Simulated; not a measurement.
The compound is RuS2 (1T sheet).

The cell holds 3 atoms: 1 Ru and 2 S. Its edges and angles: a = 3.464 Å, b = 3.464 Å, c = 29.617 Å, α = 90.0°, β = 90.0°, γ = 120.0°. Vacuum lies along c.

```xyz
3
Lattice="0.0000 2.4491 2.4491 2.4491 -2.4491 0.0000 17.0995 17.0995 -17.0995" Properties=species:S:1:pos:R:3
Ru    5.4584    5.4584   -5.4584
S     7.8279    5.3788   -5.3788
S     5.5381    5.5381   -3.0890
```

The structure was relaxed with PBE. The structure was generated from a model, not taken from a measurement. The runs that relaxed it are not among those shown. The program's search for lower electronic states was switched off, so nothing shows that the state found is the lowest. PAW set soft_2, made with PBE.

A constrained-RPA run (non-magnetic PBE; Ru t2g + anion p, bands v8 to c1, 6×6×1 mesh, medium accuracy) builds 9 functions on bands 6.4 eV wide, with 16.0 electrons in the window. The bare on-site interaction is 15.2 eV and the bare J 0.60 eV.

Estimate U, U′ and J.

On the Ru t2g shell, U = 4.03 eV (27 % of the bare value), U′ = 3.14 eV, J = 0.43 eV.

The parent state is non-magnetic and the interaction static (zero frequency); U depends on the window and the orbitals, so it belongs to this model alone. A window that holds the anion p bands defines a model with explicit ligands; its U belongs to that model and is not the U of DFT+U.

Run time: 2.8 min on 8 threads of Arm Neoverse V1, shared host (SCF and constrained RPA, PBE, RuS2, 3 atoms, k-mesh 9×9×1, cutoff 420 eV, screening k-mesh 6×6×1).

[Paths, hosts, dates, memory and timing lines, banners, echoed tables and standing remarks are left out of the program output.]

[Logs are printed without paths, hosts, clocks, repeated set-up lines and the standing remarks that a program may print on its own settings, such as how far it seeks lower states.]

[Runs of the session that timed out or met a known fault of the program may be left out.]

[Hosts, paths, dates, database ids (printed as entryN), source tags and the programs' standing remarks are cut or masked in the printed files.]
